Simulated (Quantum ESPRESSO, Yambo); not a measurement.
# A GW run on ZrS2 (1T monolayer) in Yambo, with inputs changed

A base run on ZrS2 (1T monolayer), then changed inputs.

Main program and level: Yambo 5.3.0; PBE and many-body steps on it, plane waves.

### 1. Set-up

The cell holds 3 atoms: 1 Zr and 2 S. Cell: a = 3.686 Å, b = 3.686 Å, c = 16.000 Å, α = 90.0°, β = 90.0°, γ = 120.0°. Vacuum lies along c.

Coordinates:

```xyz
3
Lattice="3.6857 0.0000 0.0000 -1.8428 3.1919 0.0000 0.0000 0.0000 16.0000" Properties=species:S:1:pos:R:3
Zr    0.0000    0.0000    8.0000
S     0.0000    2.1279    9.4485
S     1.8428    1.0640    6.5515
```

The structure was relaxed with PBE. The runs that relaxed it are not among those shown.

### 2. Base

This step: Yambo 5.3.0; G0W0 on PBE, plane waves, norm-conserving pseudopotentials.

G0W0 replaces the xc potential by the self-energy, built once from these orbitals. Only a window of levels is corrected, while the sums run over the empty bands that the input names.

File gw2.in:

```
HF_and_locXC
gw0
dyson
ppa
em1d
rim_cut
rim_w
RandQpts= 3000000
RandGvec= 100 RL
CUTGeo= "slab z"
RandGvecW= 9 RL
EXXRLvcs= 58 Ry
VXCRLvcs= 232 Ry
Chimod= "HARTREE"
% BndsRnXp
 1 | 181 |
%
NGsBlkXp= 10.5 Ry
% LongDrXp
 1 | 1 | 0 |
%
% GbndRnge
 1 | 181 |
%
DysSolver= "n"
ExtendOut
PPAPntXp= 27.21138 eV
% QPkrange
 1 | 1 | 11 | 14 |
 4 | 4 | 11 | 14 |
%
```

Launch:

```console
> OMP_NUM_THREADS=1 mpirun -n 8 yambo -F gw2.in -J gw2 -C gw2 > gw2.log
```

What it wrote:

```text
 Yambo, version 5.3.0

 [02] CORE Variables Setup
 =========================

  [... cell, symmetries and grids as in the set-up ...]

  [02.05] Energies & Occupations
  ==============================

  [X] === General ===
  [X] Electronic Temperature                        :  0.000000  0.000000 [eV K]
  [X] Bosonic    Temperature                        :  0.000000  0.000000 [eV K]
  [X] Finite Temperature mode                       : no
  [X] El. density                                   :  0.12750E+24 [cm-3]
  [X] Fermi Level                                   : -1.601919 [eV]

  [X] === Gaps and Widths ===
  [X] Conduction Band Min                           :  1.195352 [eV]
  [X] Valence Band Max                              :  0.000000 [eV]
  [X] Filled Bands                                  :  12
  [X] Empty Bands                                   :    13   376
  [X] Direct Gap                                    :  1.687925 [eV]
  [X] Direct Gap localized at k                     :  1
  [X] Indirect Gap                                  :  1.195352 [eV]
  [X] Indirect Gap between kpts                     :   1   4
  [X] Last valence band width                       :  1.513109 [eV]
  [X] 1st conduction band width                     :  1.188339 [eV]

 [03] Transferred momenta grid and indexing
 ==========================================

 IBZ Q-points                                      :   7
 BZ  Q-points                                      :   36

 K/Q-points units:
 rlu = crystal or reduced units; cc = cartesian coordinates; iku = interal k-units

 Q [1]          [rlu]:  0.000000  0.000000  0.000000
 Q [2]          [rlu]:  0.29960E-16  0.16667       0.0000
 Q [3]          [rlu]:  0.59919E-16  0.33333       0.0000
 Q [4]          [rlu]: -0.89879E-16 -0.50000       0.0000
 Q [5]          [rlu]:  0.166667  0.166667  0.000000
 Q [6]          [rlu]:  0.166667  0.333333  0.000000
 Q [7]          [rlu]:  0.333333  0.333333  0.000000

 [04] Coloumb potential Random Integration (RIM)
 ===============================================

 Performing RIM of v_slab

  [04.01] RIM initialization
  ==========================

  * Diagonal components only detected *

  8 x (sBL volume)        :  0.043395 [a.u.]
  sBZ random points       :  3000000
  Points outside the sBZ  :  24000829
  RL volume               :  0.195280 [a.u.]
  Integrated volume       :  0.195273 [a.u.]

  [04.02] RIM integrals
  =====================

  Gamma point sphere radius             :  0.040765 [a.u.]
  Points outside the sphere             :  2398884
  [Int_sBZ(q=0) 1/q^2]*(Vol_sBZ)^(-1/3) =:  7.554583
                                 should be <:  7.795600

  Summary of Coulomb integrals for non-metallic bands |Q|[au] RIM/Bare

  Q [1] 0.100000E-4 0.969083 * Q [2] 0.173613 1.030105
  Q [5] 0.300706 1.033098 * Q [3] 0.347225 1.028625
  Q [6] 0.459336 1.018968 * Q [4] 0.520838 1.015230
  Q [7] 0.601412 1.011521
  Non-periodic chartesian directions : none
  Optical renormalization            :  30.23562 [au]
  Polarizability dimension           : length

 [05] Coloumb potential CutOffslab
 =================================

 Cut directionsZ
 Slab Cutoff:Z
 Symmetry test passed : yes

 [WARNING] [Xp] User bands 1-181 break level degeneracy

 [06] Dipoles
 ============

  [06.01] Setup: observables and procedures
  =========================================

  [WARNING] [x,Vnl] slows the Dipoles computation. To neglect it rename the ns.kb_pp file

 [07] Dynamic Dielectric Matrix (PPA)
 ====================================

 [SLK-Inversion]  Pools        :  2
 [SLK-Inversion]  BLACS grid   :  2  2

 [WR./gw2//ndb.pp]---------------------------------------------------------------
  Brillouin Zone Q/K grids (IBZ/BZ)                :    7   36    7   36
  RL vectors                                       :  11833 [WF]
  Coulomb cutoff potential                         : slab z
  Electronic Temperature                           :  0.000000 [K]
  Bosonic    Temperature                           :  0.000000 [K]
[...]
X poles                                          :  100.0000 [o/o]
  RL vectors in the sum                            :  11833
  [r,Vnl] included                                 : yes
  Field direction                                  :  0.707107E-5  0.707107E-5   0.00000
  BZ energy Double Grid                            : no
  BZ energy DbGd points                            : 0
  BZ Q point size factor                           : -1.000000
  X Optical Averaged directions                    : none

 [08] Local Exchange-Correlation + Non-Local Fock
 ================================================

 [VXC] Plane waves :   75723
 [EXS] Plane waves :   9583

 QP @ state[ 1 ] K range:  1  1
 QP @ state[ 1 ] b range:  11  14
 QP @ state[ 2 ] K range:   4   4
 QP @ state[ 2 ] b range:  11  14

 [xc] Functional : Perdew, Burke & Ernzerhof(X)+Perdew, Burke & Ernzerhof(C)
 [xc] LIBXC used to calculate xc functional
  PP Number of Atomic Species                      :  2
  NLCC RL compoments                               :   75723
  PP Number of Atomic Species                      :  2
  NLCC RL compoments                               :   75723

 [xc] E_xc :  -10.43690 [Ha]
      E_xc :  -20.87379 [Ry]

  Local XC kind (lXC) : Perdew, Burke & Ernzerhof(X)+Perdew, Burke & Ernzerhof(C)
  Non-Local XC kind (nlXC) : Hartree-Fock

  Corrections @ K [1] :  [eV]
 <11|nlXC|11> = -15.89580 -0.13181E-17 <11|lXC|11> = -13.53777  0.000000
 <12|nlXC|12> = -15.89580 -0.92997E-17 <12|lXC|12> = -13.53777  0.000000
 <13|nlXC|13> = -8.594984  0.15779E-17 <13|lXC|13> = -13.98419  0.000000
 <14|nlXC|14> = -8.594969  0.29898E-17 <14|lXC|14> = -13.98419 -0.75527E-15

  Corrections @ K [4] :  [eV]
 <11|nlXC|11> = -15.70528  0.53255E-17 <11|lXC|11> = -12.61258  0.18882E-15
 <12|nlXC|12> = -16.08817  0.59087E-17 <12|lXC|12> = -13.17480  0.000000
 <13|nlXC|13> = -8.417988  0.30690E-17 <13|lXC|13> = -12.97713  0.000000
 <14|nlXC|14> = -8.697445 -0.14080E-17 <14|lXC|14> = -15.31655 -0.11801E-16

 [09] Dyson equation: Newton solver
 ==================================

  [09.01] RIM-W interpolation
  ===========================

  [WARNING] RIM-W works only for 2D semiconductors with slab cutoff
  Found compatible q grid: 2D
  q_min[ 1 ]:  0.16667      0.12822E-11   0.0000     [rlu]
   0.166667  0.083333  0.000000 [iku]
  q_min[ 2 ]:  0.29960E-16  0.16667       0.0000     [rlu]
   0.10443E-10  0.16667       0.0000     [iku]
  G-vectors :   9
  G-vectors loaded:   63
  Number of interpolated frequencies:  2

  Evaluating coefficients q = 0
  Evaluating coefficients q = 0

  [09.02] RIM-W integrals
  =======================

  8 x (sBL volume)        :  0.043395 [a.u.]
  sBZ random points       :  3000000
  Points outside the sBZ  :  24000829
  RL volume               :  0.195280 [a.u.]
  Integrated volume       :  0.195273 [a.u.]

  [09.03] RIM integrals
  =====================

  Comparison between head Wc = W - v averages: < Wc > [au] RIM-W/RIM

   < -Wc [Q = 1] > 0.331295E-1 0.419180E-4 * < -Wc [Q = 2] > 0.004785 0.004601
   < -Wc [Q = 3] > 0.863766E-3 0.846643E-3 * < -Wc [Q = 4] > 0.296284E-3 0.293272E-3
   < -Wc [Q = 5] > 0.001255 0.001225 * < -Wc [Q = 6] > 0.415638E-3 0.410825E-3
   < -Wc [Q = 7] > 0.200284E-3 0.198874E-3

  Comparison between head Wc = W - v averages: < Wc > [au] RIM-W/RIM

   < -Wc [G = 1,G`=0] > 0.331295E-1 0.419180E-4 * < -Wc [G = 2,G`=0] >-0.002141 0.000000
   < -Wc [G = 3,G`=0] >-0.002141 0.000000 * < -Wc [G = 4,G`=0] > 0.496250E-4  0.00000
   < -Wc [G = 5,G`=0] > 0.496437E-4  0.00000 * < -Wc [G = 6,G`=0] > 0.116497E-3  0.00000
   < -Wc [G = 7,G`=0] > 0.116464E-3  0.00000 * < -Wc [G = 8,G`=0] >-0.329569E-4  0.00000
   < -Wc [G = 9,G`=0] >-0.329513E-4  0.00000

 [10] G0W0 (W PPA)
 =================

 [  GW  ] Bands range     :    1  181
 [GW/PPA] G damping       :  0.100000 [eV]

 QP @ state[ 1 ] K range:  1  1
 QP @ state[ 1 ] b range:  11  14
 QP @ state[ 2 ] K range:   4   4
 QP @ state[ 2 ] b range:  11  14

  Sc/G bands                                       :    1  181
  Sc/G damping                                     :  0.100000 ev
  Sc bands terminator                              : no
  Sx RL components                                 :   9583

  QP @ state[ 1 ] K range                          :  1  1
  QP @ state[ 1 ] b range                          :  11  14
  QP @ state[ 2 ] K range                          :   4   4
  QP @ state[ 2 ] b range                          :  11  14
  GF energies kind                                 : Perdew, Burke & Ernzerhof(X)+Perdew, Burke & Ernzerhof(C)
  GF WF`s kind                                     : Perdew, Burke & Ernzerhof(X)+Perdew, Burke & Ernzerhof(C)
  Xs energies kind                                 : Perdew, Burke & Ernzerhof(X)+Perdew, Burke & Ernzerhof(C)
  Xs WF`s kind                                     : Perdew, Burke & Ernzerhof(X)+Perdew, Burke & Ernzerhof(C)

 [14] Game Over & Game summary
```

The job ended after 5.5 min (8 MPI ranks of Intel Xeon 6975P-C (Granite Rapids), shared host; peak memory 4.8 GiB; 39 min of CPU time).

Numbers from this step:

```yaml
g0w0_gap_on_the_points_computed: 2.678 eV
starting_gap_on_the_mesh: 1.195 eV
k_of_the_valence_top: 0, 0, 0
k_of_the_conduction_bottom: 0, -0.5, 0
least_direct_g0w0_gap_on_the_computed_points: 3.357 eV
z_at_the_valence_top: 0.7440
z_at_the_conduction_bottom: 0.7557
```

The gap on the mesh goes from 1.20 eV to 2.68 eV, a correction of +1.48 eV.

### 3. Field direction

gw6.in, as its differences from gw2.in of step 2:

```diff
@@ -19,3 +19,3 @@
 % LongDrXp
- 1 | 1 | 0 |
+ 1 | 0 | 0 |
 %
```

Launch:

```console
> OMP_NUM_THREADS=1 mpirun -n 8 yambo -F gw6.in -J gw6 -C gw6 > gw6.log
```

What it wrote:

```text
 Yambo, version 5.3.0

 [02] CORE Variables Setup
 =========================

  [... cell, symmetries and grids as in the set-up ...]

  [02.05] Energies & Occupations
  ==============================

  [X] === General ===
  [X] Electronic Temperature                        :  0.000000  0.000000 [eV K]
  [X] Bosonic    Temperature                        :  0.000000  0.000000 [eV K]
  [X] Finite Temperature mode                       : no
  [X] El. density                                   :  0.12750E+24 [cm-3]
  [X] Fermi Level                                   : -1.601919 [eV]

  [X] === Gaps and Widths ===
  [X] Conduction Band Min                           :  1.195352 [eV]
  [X] Valence Band Max                              :  0.000000 [eV]
  [X] Filled Bands                                  :  12
  [X] Empty Bands                                   :    13   376
  [X] Direct Gap                                    :  1.687925 [eV]
  [X] Direct Gap localized at k                     :  1
  [X] Indirect Gap                                  :  1.195352 [eV]
  [X] Indirect Gap between kpts                     :   1   4
  [X] Last valence band width                       :  1.513109 [eV]
  [X] 1st conduction band width                     :  1.188339 [eV]

 [03] Transferred momenta grid and indexing
 ==========================================

 IBZ Q-points                                      :   7
 BZ  Q-points                                      :   36

 K/Q-points units:
 rlu = crystal or reduced units; cc = cartesian coordinates; iku = interal k-units

 Q [1]          [rlu]:  0.000000  0.000000  0.000000
 Q [2]          [rlu]:  0.29960E-16  0.16667       0.0000
 Q [3]          [rlu]:  0.59919E-16  0.33333       0.0000
[...]
RL volume               :  0.195280 [a.u.]
  Integrated volume       :  0.195273 [a.u.]

  [09.03] RIM integrals
  =====================

  Comparison between head Wc = W - v averages: < Wc > [au] RIM-W/RIM

   < -Wc [Q = 1] > 0.331295E-1 0.419180E-4 * < -Wc [Q = 2] > 0.004785 0.004601
   < -Wc [Q = 3] > 0.863766E-3 0.846643E-3 * < -Wc [Q = 4] > 0.296284E-3 0.293272E-3
   < -Wc [Q = 5] > 0.001255 0.001225 * < -Wc [Q = 6] > 0.415638E-3 0.410825E-3
   < -Wc [Q = 7] > 0.200284E-3 0.198874E-3

  Comparison between head Wc = W - v averages: < Wc > [au] RIM-W/RIM

   < -Wc [G = 1,G`=0] > 0.331295E-1 0.419180E-4 * < -Wc [G = 2,G`=0] >-0.002141 0.000000
   < -Wc [G = 3,G`=0] >-0.002141 0.000000 * < -Wc [G = 4,G`=0] > 0.496250E-4  0.00000
   < -Wc [G = 5,G`=0] > 0.496437E-4  0.00000 * < -Wc [G = 6,G`=0] > 0.116497E-3  0.00000
   < -Wc [G = 7,G`=0] > 0.116464E-3  0.00000 * < -Wc [G = 8,G`=0] >-0.329569E-4  0.00000
   < -Wc [G = 9,G`=0] >-0.329513E-4  0.00000

 [10] G0W0 (W PPA)
 =================

 [  GW  ] Bands range     :    1  181
 [GW/PPA] G damping       :  0.100000 [eV]

 QP @ state[ 1 ] K range:  1  1
 QP @ state[ 1 ] b range:  11  14
 QP @ state[ 2 ] K range:   4   4
 QP @ state[ 2 ] b range:  11  14

  Sc/G bands                                       :    1  181
  Sc/G damping                                     :  0.100000 ev
  Sc bands terminator                              : no
  Sx RL components                                 :   9583

  QP @ state[ 1 ] K range                          :  1  1
  QP @ state[ 1 ] b range                          :  11  14
  QP @ state[ 2 ] K range                          :   4   4
  QP @ state[ 2 ] b range                          :  11  14
  GF energies kind                                 : Perdew, Burke & Ernzerhof(X)+Perdew, Burke & Ernzerhof(C)
  GF WF`s kind                                     : Perdew, Burke & Ernzerhof(X)+Perdew, Burke & Ernzerhof(C)
  Xs energies kind                                 : Perdew, Burke & Ernzerhof(X)+Perdew, Burke & Ernzerhof(C)
  Xs WF`s kind                                     : Perdew, Burke & Ernzerhof(X)+Perdew, Burke & Ernzerhof(C)

 [14] Game Over & Game summary
```

The job ended after 4.5 min (8 MPI ranks; peak memory 4.9 GiB; 36 min of CPU time).

Numbers from this step:

- G0W0 gap on the points computed: 2.678 eV
- starting gap on the mesh: 1.195 eV
- k of the valence top: 0, 0, 0
- k of the conduction bottom: 0, -0.5, 0
- least direct G0W0 gap on the computed points: 3.357 eV
- Z at the valence top: 0.7440
- Z at the conduction bottom: 0.7557

Against G0W0 in Yambo (6×6×1 mesh, 181 bands, screening to 142.9 eV, Godby-Needs plasmon pole), the gap moves by +0.000 eV.

[end of part 1 of 2]

[Paths, hosts, dates, memory and timing lines, banners, echoed tables and standing remarks are left out of the program output.]

[Logs are printed without paths, hosts, clocks, repeated set-up lines and the standing remarks that a program may print on its own settings, such as how far it seeks lower states.]

[Runs of the session that timed out or met a known fault of the program may be left out.]

[Hosts, paths, dates, database ids (printed as entryN), source tags and the programs' standing remarks are cut or masked in the printed files.]

[This study's Quantum ESPRESSO runs used version 7.5.]
